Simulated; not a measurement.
# Barriers and T(E) in Si/CaF2/CoSi2, part 5 of 6

Is Si/CaF2/CoSi2 a contact for electrons or for holes? The semiconductor is Si diamond(111), undoped, with its far face capped by hydrogen, and the metal is CoSi2 fluorite(111), with CaF2 fluorite(111) between them (whole trilayers). After relaxation the nearest pair at the metal is Si–F at 3.82 Å, at a slant, too long for a bond. The common net has a side of 3.882 Å, which strains the semiconductor by +0.4 %, the layer between by -0.4 % and the metal by +2.4 %, against typed lattice constants near PBE's. The first steps treat the bulk crystals alone.

PBE DFT, plane waves, PAW files (the session's first sound run).

So far. Step 4 (Relaxing the interfaces): The largest force component on a free atom ends at 0.012 eV/Å. At one or more of this run's solves the program warned of density in the dipole ramp over its bound, where dipole, forces and levels can be off. Step 5 (T(E) from the semiconductor into the metal, atomic …): The semiconductor's channels close between -0.30 and +0.35 eV. In the worse lead the potential repeats within 11 meV, which the program lets pass.

### 6. T(E) from the semiconductor into the metal, atomic planes in the barrier 9, gap between the electrodes 14.05 Å

Level of this step: PBE DFT, plane waves, PAW files; ballistic transmission by layer matching between semi-infinite leads.

System of this step: Si/CaF2/CoSi2. The cell holds 57 atoms: 38 Si, 6 F, 3 Ca, 9 Co and 1 H. Cell: a = 3.882 Å, b = 3.882 Å, c = 98.286 Å, α = 90.0°, β = 90.0°, γ = 120.0°. Regions: left electrode, 20 atoms (20 Si); barrier, 9 atoms (6 F and 3 Ca); right electrode, 27 atoms (18 Si and 9 Co). Vacuum lies along c.

A thicker layer between them.

input.yaml reads:

```yaml
crystal:
  lattice:
    - [3.882, 0.0, 0.0]
    - [-1.941, 3.3619106175, 0.0]
    - [0.0, 0.0, 98.2856171841]
  atoms:
    - { symbol: Si, position: [0.66666667, 0.33333333, 0.1577036442] }
    - { symbol: Si, position: [0.0, 0.0, 0.1656836501] }
    - { symbol: Si, position: [0.0, 0.0, 0.1897887063] }
    - { symbol: Si, position: [0.33333333, 0.66666667, 0.1977687122] }
    - { symbol: Si, position: [0.33333333, 0.66666667, 0.2218737684] }
    - { symbol: Si, position: [0.66666667, 0.33333333, 0.2298537743] }
    - { symbol: Si, position: [0.66666667, 0.33333333, 0.2539588305] }
    - { symbol: Si, position: [0.0, 0.0, 0.2619388364] }
    - { symbol: Si, position: [0.0, 0.0, 0.2860438927] }
    - { symbol: Si, position: [0.33333333, 0.66666667, 0.2940238986] }
    - { symbol: Si, position: [0.33333333, 0.66666667, 0.3181289548] }
    - { symbol: Si, position: [0.66666667, 0.33333333, 0.3261089607] }
    - { symbol: Si, position: [0.66666667, 0.33333333, 0.3502140169] }
    - { symbol: Si, position: [0.0, 0.0, 0.3581940228] }
    - { symbol: Si, position: [0.0, 0.0, 0.382299079] }
    - { symbol: Si, position: [0.33333333, 0.66666667, 0.3902790849] }
    - { symbol: Si, position: [0.33333333, 0.66666667, 0.4143841412] }
    - { symbol: Si, position: [0.66666667, 0.33333333, 0.4223641471] }
    - { symbol: Si, position: [0.66666667, 0.33333333, 0.446643672] }
    - { symbol: Si, position: [0.0, 0.0, 0.4531621561] }
    - { symbol: F, position: [0.33333333, 0.66666667, 0.4833137929] }
    - { symbol: Ca, position: [0.66666667, 0.33333333, 0.4918358623] }
    - { symbol: F, position: [0.0, 0.0, 0.4998790296] }
    - { symbol: F, position: [0.66666667, 0.33333333, 0.5158625816] }
    - { symbol: Ca, position: [0.0, 0.0, 0.5242066954] }
    - { symbol: F, position: [0.33333333, 0.66666667, 0.5322622214] }
    - { symbol: F, position: [0.0, 0.0, 0.548246073] }
    - { symbol: Ca, position: [0.33333333, 0.66666667, 0.5565590775] }
    - { symbol: F, position: [0.66666667, 0.33333333, 0.5645935565] }
    - { symbol: Si, position: [0.0, 0.0, 0.596109545] }
    - { symbol: Co, position: [0.33333333, 0.66666667, 0.6021739519] }
    - { symbol: Si, position: [0.66666667, 0.33333333, 0.6096122738] }
    - { symbol: Si, position: [0.33333333, 0.66666667, 0.6257987544] }
    - { symbol: Co, position: [0.66666667, 0.33333333, 0.6332021219] }
    - { symbol: Si, position: [0.0, 0.0, 0.6406054895] }
    - { symbol: Si, position: [0.66666667, 0.33333333, 0.65679197] }
    - { symbol: Co, position: [0.0, 0.0, 0.6641953376] }
    - { symbol: Si, position: [0.33333333, 0.66666667, 0.6715987051] }
    - { symbol: Si, position: [0.0, 0.0, 0.6877851857] }
    - { symbol: Co, position: [0.33333333, 0.66666667, 0.6951885532] }
    - { symbol: Si, position: [0.66666667, 0.33333333, 0.7025919207] }
    - { symbol: Si, position: [0.33333333, 0.66666667, 0.7187784013] }
    - { symbol: Co, position: [0.66666667, 0.33333333, 0.7261817688] }
    - { symbol: Si, position: [0.0, 0.0, 0.7335851363] }
    - { symbol: Si, position: [0.66666667, 0.33333333, 0.7497716169] }
    - { symbol: Co, position: [0.0, 0.0, 0.7571749844] }
    - { symbol: Si, position: [0.33333333, 0.66666667, 0.7645783519] }
    - { symbol: Si, position: [0.0, 0.0, 0.7807648325] }
    - { symbol: Co, position: [0.33333333, 0.66666667, 0.7881682] }
    - { symbol: Si, position: [0.66666667, 0.33333333, 0.7955715676] }
    - { symbol: Si, position: [0.33333333, 0.66666667, 0.8117580481] }
    - { symbol: Co, position: [0.66666667, 0.33333333, 0.8191614157] }
    - { symbol: Si, position: [0.0, 0.0, 0.8265647832] }
    - { symbol: Si, position: [0.66666667, 0.33333333, 0.8427512638] }
    - { symbol: Co, position: [0.0, 0.0, 0.8501546313] }
    - { symbol: Si, position: [0.33333333, 0.66666667, 0.8575579988] }
    - { symbol: H, position: [0.66666667, 0.33333333, 0.1424420012] }
kpoints:
  mp_grid: { grid: [8, 8, 1] }
scf:
  occupations: { method: fermi_dirac, width: 0.1 }
  max_iter: 150
hamiltonian:
  xc: pbe
efield:
  axis: 3
  dipole_correction: true
output:
  transmission:
    kmesh: [12, 12]
    e_range: [-2.5, 2.5]
    de: 0.05
    leads: [[8, 10], [42, 45]]
  dos: { projected: true, e_range: [-6, 5], de: 0.05 }
  write_potential: true
  write_density: true
  volumetric_format: npy
```

Command:

```bash
$ dft run input.yaml --threads 8 --pin off --max-ram 24576MiB --backend cpu --events-out ev --progress --plain --runs-dir out
```

Numbers of over 12 decimals in the logs are rounded to 6 here.

The program printed:

```text
[...]
Crystal: 57 atoms, lattice volume = 1282.719 Å³
Basis set: ecut = 420 eV, 25337 PW (Γ)
Bands: 246, of which v1, the nominal top of the filled ones, is band 189 counted from 1 (188 counted from 0)
Symmetry: 6 space group operations
[...]
k-points: 10 of 64 (time reversal used)
[...]
SCF iter   1: F=—  HF=-80639.836535 eV  |F-HF|=—  |Δ(HF+E_count)|=         —  Δρ=7.02e-3  dr2=1.20e1  ethr=1.77e-3  p=-0.065 e·Å  D=-9.10e-3 V/Å  ΔV_dip=0.89 eV  dr2_dipole=1.71e-4  V_vac-E_F(+/−)=4.65/3.76 eV  ⟨swp⟩=7.8  Hψ=12411  notcnv=0  defer=149
[...]
SCF iter  22: F=-80639.706998 eV  HF=-80639.706998 eV  |F-HF|=1.79e-8  |Δ(HF+E_count)|=   2.97e-8  Δρ=6.85e-7  dr2=2.42e-8  ethr=2.65e-11  p=-0.044 e·Å  D=-6.17e-3 V/Å  ΔV_dip=0.61 eV  dr2_dipole=1.59e-8  V_vac-E_F(+/−)=4.95/4.35 eV  ⟨swp⟩=1.3  Hψ=5414  notcnv=0
SCF 1 converged in 22 iterations: F = -80639.706998 eV  dr2 = 2.42e-8
[...]
transmission: 150 of 1463 steps passed
transmission: 304 of 1463 steps passed
[...]
transmission: 1463 of 1463 steps passed
[...]
SCF converged after 22 iterations
Free energy (F): -80639.706998 eV
[...]
Internal energy: -80639.227777 eV  (E = F + TS)
E sigma→0 (E₀):  -80639.467388 eV
Entropy (-TS):   -0.479221 eV (-8.407 meV/atom)
Fermi energy:    4.673658 eV
Dipole field:    D = -0.006105 V/Å  (p = -0.043275 e·Å, saw-weighted, corrected)
Work function:   Φ+ = 4.9499 eV   Φ− = 4.3499 eV
[...]
--- Band table (eV; the first three rows and the last of 10) ---
  k-point 0: bands = [... 185 lower, 5.8384, 5.9004, 5.9004, 5.9422, 5.9718, 6.0752, 6.1642, 6.2293, ... 53 higher]
  k-point 1: bands = [... 185 lower, 5.4016, 5.4995, 5.8105, 5.8303, 6.0195, 6.0994, 6.1524, 6.2320, ... 53 higher]
  k-point 2: bands = [... 185 lower, 4.6071, 4.7875, 4.7877, 4.9044, 5.2052, 5.3742, 5.4785, 5.5758, ... 53 higher]
  k-point 9: bands = [... 185 lower, 3.9752, 4.0994, 4.1935, 4.2264, 4.2436, 4.2611, 4.4651, 4.7562, ... 53 higher]
--- Transmission ---
  basis      : 121 plane waves across, 77 finite elements along
  points     : 19, standing for a mesh of 12 x 12
[...]
channels       : 0.000000e0 a spin
[...]
slowest decay  : 0.0800 /Å at (0.0000, 0.0000)
[...]
channels       : 1.270833e0 a spin
[...]
slowest decay  : 0.0353 /Å at (0.4167, 0.0833)
  junction   : crystal 0 to crystal 1, 29.69 to 69.85 Å
    transmission   : 0.000000e0 a spin
[...]
```

The job ended after 5.3 min (8 threads of Arm Neoverse V2, shared host; peak memory 11 GiB; 40 min of CPU time).

This step gave:

| Property | Result |
| --- | --- |
| free energy | -80639.7070 eV |
| Fermi energy | 4.674 eV |
| potential step in the lower lead | 0.8 meV |
| work function, upper face | 4.950 eV |
| work function, lower face | 4.350 eV |
| dipole along the normal | -0.04327 e·Å |
| dipole field | -0.006105 V/Å |

One spin. Transmission, zone mean against energy, zero at the Fermi level:

```tsv
energy (eV)	transmission, zone mean
-2.50	4.1e-7
-2.35	1.0e-6
-2.30	1.7e-6
-2.25	8.0e-7
-2.10	2.5e-7
-1.95	9.3e-8
-1.80	7.4e-8
-1.70	1.0e-7
-1.55	5.8e-8
-1.45	1.3e-6
-1.40	4.3e-8
-1.30	4.3e-8
-1.15	4.5e-8
-1.00	4.3e-8
-0.90	4.4e-8
-0.75	4.4e-8
-0.60	3.7e-8
-0.45	2.5e-8
-0.35	4.7e-9
-0.20	0
-0.05	0
0.00	0
0.05	0
0.20	0
0.35	0
0.45	7.4e-11
0.60	1.4e-10
0.75	9.9e-11
0.90	1.1e-9
1.00	1.5e-9
1.15	1.6e-9
1.30	1.4e-7
1.40	1.4e-7
1.55	2.3e-7
1.70	3.9e-7
1.80	3.7e-7
1.95	5.0e-7
2.10	8.6e-7
2.25	7.3e-6
2.35	2.3e-6
2.50	2.7e-6
```

One spin. Table of open channels, zone mean by energy, zero at the Fermi level:

```tsv
energy (eV)	lower lead	upper lead
-2.400	1.76	1.15
-2.200	1.55	1.44
-2.000	1.59	1.55
-1.800	1.30	2.03
-1.600	1.34	1.75
-1.400	0.938	1.36
-1.200	0.604	1.67
-1.000	0.562	1.63
-0.800	0.312	1.67
-0.600	0.146	1.96
-0.400	0.0625	1.75
-0.200	0	1.62
0.000	0	1.27
0.200	0	1.27
0.400	0.0417	0.986
0.600	0.208	0.944
0.800	0.375	0.722
1.000	0.75	0.597
1.200	0.903	0.597
1.400	1.19	0.569
1.600	1.53	0.882
1.800	1.99	1.09
2.000	2.15	1.17
2.200	2.36	1.54
2.400	1.91	1.83
```

Projected DOS an atom over height of the atomic layer and energy from the Fermi level. Layers: H Si Si Si Si Si Si Si Si Si Si Si Si Si Si Si Si Si Si Si Si F Ca F F Ca F F Ca F Si Co Si Si Co Si Si Co Si Si Co Si Si Co Si Si Co Si Si Co Si Si Co Si Si Co Si; projections on atoms miss part of the total, and the computed bands can run out at the top of the range; a column is the mean of 4 neighbouring layers, the last of those left over.

Values in states/eV, 22 rows by 15 columns, each cell a mean:
```
0.31 0.35 0.36 0.36 0.34 0.15 0.03 0.15 0.25 0.26 0.22 0.28 0.25 0.24 0.32
0.33 0.37 0.37 0.35 0.41 0.12 0.01 0.21 0.42 0.34 0.35 0.37 0.38 0.38 0.56
0.47 0.50 0.49 0.52 0.57 0.15 0.00 0.23 0.54 0.56 0.51 0.54 0.57 0.51 0.60
0.62 0.73 0.78 0.75 0.70 0.14 0.00 0.18 0.39 0.40 0.40 0.39 0.36 0.30 0.40
0.44 0.47 0.43 0.47 0.49 0.12 0.00 0.12 0.27 0.26 0.23 0.25 0.29 0.29 0.38
0.52 0.61 0.62 0.60 0.65 0.15 0.00 0.20 0.48 0.52 0.53 0.54 0.50 0.43 0.41
0.42 0.66 0.64 0.62 0.47 0.08 0.00 0.30 0.45 0.43 0.46 0.42 0.44 0.42 0.53
0.17 0.30 0.29 0.30 0.20 0.03 0.00 0.26 0.18 0.14 0.16 0.15 0.14 0.25 0.66
0.06 0.15 0.16 0.14 0.08 0.04 0.00 0.09 0.12 0.14 0.15 0.15 0.14 0.19 0.37
0.00 0.01 0.01 0.03 0.12 0.21 0.00 0.28 0.27 0.28 0.29 0.27 0.27 0.35 0.46
0.00 0.01 0.01 0.03 0.15 0.39 0.00 0.43 0.44 0.45 0.58 0.45 0.47 0.72 0.73
0.08 0.13 0.14 0.12 0.10 0.02 0.00 0.55 0.66 0.77 1.08 0.74 0.74 1.04 0.54
0.21 0.32 0.32 0.32 0.27 0.07 0.00 1.15 0.95 0.88 1.64 0.92 0.91 2.08 0.47
0.45 0.64 0.62 0.63 0.57 0.13 0.00 1.01 1.29 1.25 2.25 1.24 1.24 1.98 0.60
0.58 0.68 0.69 0.69 0.75 0.17 0.00 0.75 0.62 0.62 0.95 0.60 0.63 0.98 0.73
0.59 0.72 0.72 0.73 0.77 0.18 0.01 0.43 0.52 0.55 0.75 0.56 0.56 0.73 0.58
0.52 0.60 0.60 0.57 0.62 0.57 0.61 1.14 0.57 0.61 0.76 0.62 0.60 0.76 0.41
0.44 0.61 0.61 0.59 0.58 2.25 1.90 1.51 0.95 0.94 1.07 0.96 0.94 0.91 0.44
0.61 0.48 0.50 0.52 0.37 1.05 1.71 0.69 0.51 0.52 0.51 0.48 0.52 0.45 0.31
0.11 0.16 0.16 0.14 0.15 1.21 1.97 0.45 0.39 0.39 0.38 0.41 0.37 0.30 0.22
0.10 0.15 0.14 0.15 0.16 0.97 2.05 0.19 0.28 0.23 0.21 0.23 0.25 0.24 0.19
0.14 0.20 0.20 0.21 0.23 0.21 0.48 0.10 0.28 0.28 0.24 0.27 0.28 0.23 0.21
```
Columns: height of the atomic layer (Å) from 16.1 to 84.3 (not evenly spaced); rows upwards: energy from the Fermi level (eV) from -6 to 5.

The semiconductor's channels close between -0.30 and +0.35 eV. In the worse lead the potential repeats within 11 meV, which the program lets pass.

### 7. T(E) from the semiconductor into the metal, atomic planes in the barrier 12, gap between the electrodes 17.23 Å

System of this step: Si/CaF2/CoSi2. The cell holds 60 atoms: 38 Si, 8 F, 4 Ca, 9 Co and 1 H. Its edges and angles: a = 3.882 Å, b = 3.882 Å, c = 101.468 Å, α = 90.0°, β = 90.0°, γ = 120.0°. Regions: left electrode, 20 atoms (20 Si); barrier, 12 atoms (8 F and 4 Ca); right electrode, 27 atoms (18 Si and 9 Co). Vacuum lies along c.

A thicker layer between them.

input.yaml reads:

```yaml
crystal:
  lattice:
    - [3.882, 0.0, 0.0]
    - [-1.941, 3.3619106175, 0.0]
    - [0.0, 0.0, 101.4684486223]
  atoms:
    - { symbol: Si, position: [0.66666667, 0.33333333, 0.1527568442] }
    - { symbol: Si, position: [0.0, 0.0, 0.1604865357] }
    - { symbol: Si, position: [0.0, 0.0, 0.1838354719] }
    - { symbol: Si, position: [0.33333333, 0.66666667, 0.1915651634] }
    - { symbol: Si, position: [0.33333333, 0.66666667, 0.2149140995] }
    - { symbol: Si, position: [0.66666667, 0.33333333, 0.222643791] }
    - { symbol: Si, position: [0.66666667, 0.33333333, 0.2459927272] }
    - { symbol: Si, position: [0.0, 0.0, 0.2537224187] }
    - { symbol: Si, position: [0.0, 0.0, 0.2770713548] }
    - { symbol: Si, position: [0.33333333, 0.66666667, 0.2848010463] }
    - { symbol: Si, position: [0.33333333, 0.66666667, 0.3081499825] }
    - { symbol: Si, position: [0.66666667, 0.33333333, 0.315879674] }
    - { symbol: Si, position: [0.66666667, 0.33333333, 0.3392286101] }
    - { symbol: Si, position: [0.0, 0.0, 0.3469583016] }
    - { symbol: Si, position: [0.0, 0.0, 0.3703072378] }
    - { symbol: Si, position: [0.33333333, 0.66666667, 0.3780369293] }
    - { symbol: Si, position: [0.33333333, 0.66666667, 0.4013858654] }
    - { symbol: Si, position: [0.66666667, 0.33333333, 0.4091155569] }
    - { symbol: Si, position: [0.66666667, 0.33333333, 0.4326334891] }
    - { symbol: Si, position: [0.0, 0.0, 0.4389475034] }
    - { symbol: F, position: [0.33333333, 0.66666667, 0.4681533528] }
    - { symbol: Ca, position: [0.66666667, 0.33333333, 0.4764081046] }
    - { symbol: F, position: [0.0, 0.0, 0.4841989762] }
    - { symbol: F, position: [0.66666667, 0.33333333, 0.499681161] }
    - { symbol: Ca, position: [0.0, 0.0, 0.5077635392] }
    - { symbol: F, position: [0.33333333, 0.66666667, 0.5155663819] }
    - { symbol: F, position: [0.0, 0.0, 0.5310488569] }
    - { symbol: Ca, position: [0.33333333, 0.66666667, 0.5391312351] }
    - { symbol: F, position: [0.66666667, 0.33333333, 0.5469340778] }
    - { symbol: F, position: [0.33333333, 0.66666667, 0.5624165528] }
    - { symbol: Ca, position: [0.66666667, 0.33333333, 0.5704687975] }
    - { symbol: F, position: [0.0, 0.0, 0.5782512534] }
    - { symbol: Si, position: [0.33333333, 0.66666667, 0.608778658] }
    - { symbol: Co, position: [0.66666667, 0.33333333, 0.6146528384] }
    - { symbol: Si, position: [0.0, 0.0, 0.6218578373] }
    - { symbol: Si, position: [0.66666667, 0.33333333, 0.6375365853] }
    - { symbol: Co, position: [0.0, 0.0, 0.6447077262] }
    - { symbol: Si, position: [0.33333333, 0.66666667, 0.6518788672] }
    - { symbol: Si, position: [0.0, 0.0, 0.6675576152] }
    - { symbol: Co, position: [0.33333333, 0.66666667, 0.6747287561] }
    - { symbol: Si, position: [0.66666667, 0.33333333, 0.681899897] }
    - { symbol: Si, position: [0.33333333, 0.66666667, 0.697578645] }
    - { symbol: Co, position: [0.66666667, 0.33333333, 0.7047497859] }
    - { symbol: Si, position: [0.0, 0.0, 0.7119209269] }
    - { symbol: Si, position: [0.66666667, 0.33333333, 0.7275996749] }
    - { symbol: Co, position: [0.0, 0.0, 0.7347708158] }
    - { symbol: Si, position: [0.33333333, 0.66666667, 0.7419419567] }
    - { symbol: Si, position: [0.0, 0.0, 0.7576207047] }
    - { symbol: Co, position: [0.33333333, 0.66666667, 0.7647918457] }
    - { symbol: Si, position: [0.66666667, 0.33333333, 0.7719629866] }
    - { symbol: Si, position: [0.33333333, 0.66666667, 0.7876417346] }
    - { symbol: Co, position: [0.66666667, 0.33333333, 0.7948128755] }
    - { symbol: Si, position: [0.0, 0.0, 0.8019840165] }
    - { symbol: Si, position: [0.66666667, 0.33333333, 0.8176627644] }
    - { symbol: Co, position: [0.0, 0.0, 0.8248339054] }
    - { symbol: Si, position: [0.33333333, 0.66666667, 0.8320050463] }
    - { symbol: Si, position: [0.0, 0.0, 0.8476837943] }
    - { symbol: Co, position: [0.33333333, 0.66666667, 0.8548549352] }
    - { symbol: Si, position: [0.66666667, 0.33333333, 0.8620260762] }
    - { symbol: H, position: [0.66666667, 0.33333333, 0.1379739238] }
kpoints:
  mp_grid: { grid: [8, 8, 1] }
scf:
  occupations: { method: fermi_dirac, width: 0.1 }
  max_iter: 150
hamiltonian:
  xc: pbe
efield:
  axis: 3
  dipole_correction: true
output:
  transmission:
    kmesh: [12, 12]
    e_range: [-2.5, 2.5]
    de: 0.05
    leads: [[8, 10], [45, 48]]
  dos: { projected: true, e_range: [-6, 5], de: 0.05 }
  write_potential: true
  write_density: true
  volumetric_format: npy
```

The program printed:

```text
[...]
Crystal: 60 atoms, lattice volume = 1324.258 Å³
Basis set: ecut = 420 eV, 26175 PW (Γ)
Bands: 261, of which v1, the nominal top of the filled ones, is band 201 counted from 1 (200 counted from 0)
Symmetry: 6 space group operations
[...]
k-points: 10 of 64 (time reversal used)
[...]
points     : 19, standing for a mesh of 12 x 12
[...]
channels       : 0.000000e0 a spin
[...]
slowest decay  : 0.0799 /Å at (0.0000, 0.0000)
[...]
channels       : 1.270833e0 a spin
[...]
slowest decay  : 0.0356 /Å at (0.4167, 0.0833)
  junction   : crystal 0 to crystal 1, 29.69 to 73.03 Å
    transmission   : 0.000000e0 a spin
[...]
[key lines of the parts left out:]
SCF converged after 22 iterations
Free energy (F): -84079.515684 eV
Fermi energy:    4.732062 eV
Dipole field:    D = -0.005912 V/Å  (p = -0.043265 e·Å, saw-weighted, corrected)
Work function:   Φ+ = 4.9498 eV   Φ− = 4.3500 eV
```

Run time: 5.8 min. Hardware: 8 threads; peak memory 12 GiB.

One spin. The transmission, zone mean by energy, zero at the Fermi level:

```tsv
energy (eV)	transmission, zone mean
-2.400	8.3e-9
-2.200	9.6e-9
-2.000	3.1e-9
-1.800	1.3e-9
-1.600	9.3e-10
-1.450	3.1e-8
-1.400	9.0e-10
-1.200	9.3e-10
-1.000	9.3e-10
-0.800	9.1e-10
-0.600	8.4e-10
-0.400	2.8e-10
-0.200	0
0.000	0
0.200	0
0.400	0
0.600	1.2e-12
0.800	2.8e-12
1.000	1.5e-11
1.200	1.7e-11
1.400	5.2e-9
1.600	7.4e-9
1.800	1.2e-8
2.000	2.1e-8
2.200	1.9e-7
2.250	3.9e-7
2.400	7.6e-8
```

The semiconductor's channels close between -0.30 and +0.35 eV. In the worse lead the potential repeats within 11 meV, which the program lets pass.

### 8. The series together

Times are for 8 threads of Arm Neoverse V2, shared host. The series side by side:

```tsv
no.	gap between the electrodes (Å)	potential step in the lower lead (meV)	time	memory (GiB)
1	10.87	0.7	4.7 min	10
2	14.05	0.8	5.3 min	11
3	17.23	0.7	5.8 min	12
```

The runs together. The transmission, zone mean by energy, zero at the Fermi level:

```tsv
energy (eV)	10.87	14.05	17.23
-2.50	1.3e-5	4.1e-7	6.8e-9
-2.35	3.1e-5	1.0e-6	1.6e-8
-2.30	4.9e-5	1.7e-6	2.3e-8
-2.25	2.4e-5	8.0e-7	1.5e-8
-2.10	9.5e-6	2.5e-7	5.6e-9
-1.95	3.7e-6	9.3e-8	2.2e-9
-1.80	3.3e-6	7.4e-8	1.3e-9
-1.70	4.3e-6	1.0e-7	2.0e-9
-1.55	2.4e-6	5.8e-8	1.2e-9
-1.45	4.6e-5	1.3e-6	3.1e-8
-1.40	2.0e-6	4.3e-8	9.0e-10
-1.30	1.8e-6	4.3e-8	9.3e-10
-1.15	1.9e-6	4.5e-8	9.5e-10
-1.00	1.8e-6	4.3e-8	9.3e-10
-0.90	2.0e-6	4.4e-8	9.3e-10
-0.75	2.0e-6	4.4e-8	9.2e-10
-0.60	1.5e-6	3.7e-8	8.4e-10
-0.45	9.9e-7	2.5e-8	5.8e-10
-0.35	1.5e-7	4.7e-9	1.3e-10
-0.20	0	0	0
-0.05	0	0	0
0.00	0	0	0
0.05	0	0	0
0.20	0	0	0
0.35	0	0	0
0.45	1.7e-8	7.4e-11	5.8e-13
0.60	3.2e-8	1.4e-10	1.2e-12
0.75	1.9e-8	9.9e-11	7.7e-13
0.90	1.1e-7	1.1e-9	1.2e-11
1.00	1.6e-7	1.5e-9	1.5e-11
1.15	1.5e-7	1.6e-9	1.6e-11
1.30	3.8e-6	1.4e-7	5.8e-9
1.40	4.4e-6	1.4e-7	5.2e-9
1.55	1.4e-5	2.3e-7	6.9e-9
1.70	2.1e-5	3.9e-7	1.3e-8
1.80	1.6e-5	3.7e-7	1.2e-8
1.95	1.9e-5	5.0e-7	1.7e-8
2.10	2.9e-5	8.6e-7	3.2e-8
2.25	1.5e-4	7.3e-6	3.9e-7
2.35	5.9e-5	2.3e-6	1.1e-7
2.45	8.5e-5	2.7e-6	1.3e-7
2.50	7.1e-5	2.7e-6	1.4e-7
```

(Continued in part 6 of 6.)

[Logs are printed without paths, hosts, clocks, repeated set-up lines and the standing remarks that a program may print on its own settings, such as how far it seeks lower states.]

[Hosts, paths, dates, database ids (printed as entryN), source tags and the programs' standing remarks are cut or masked in the printed files.]
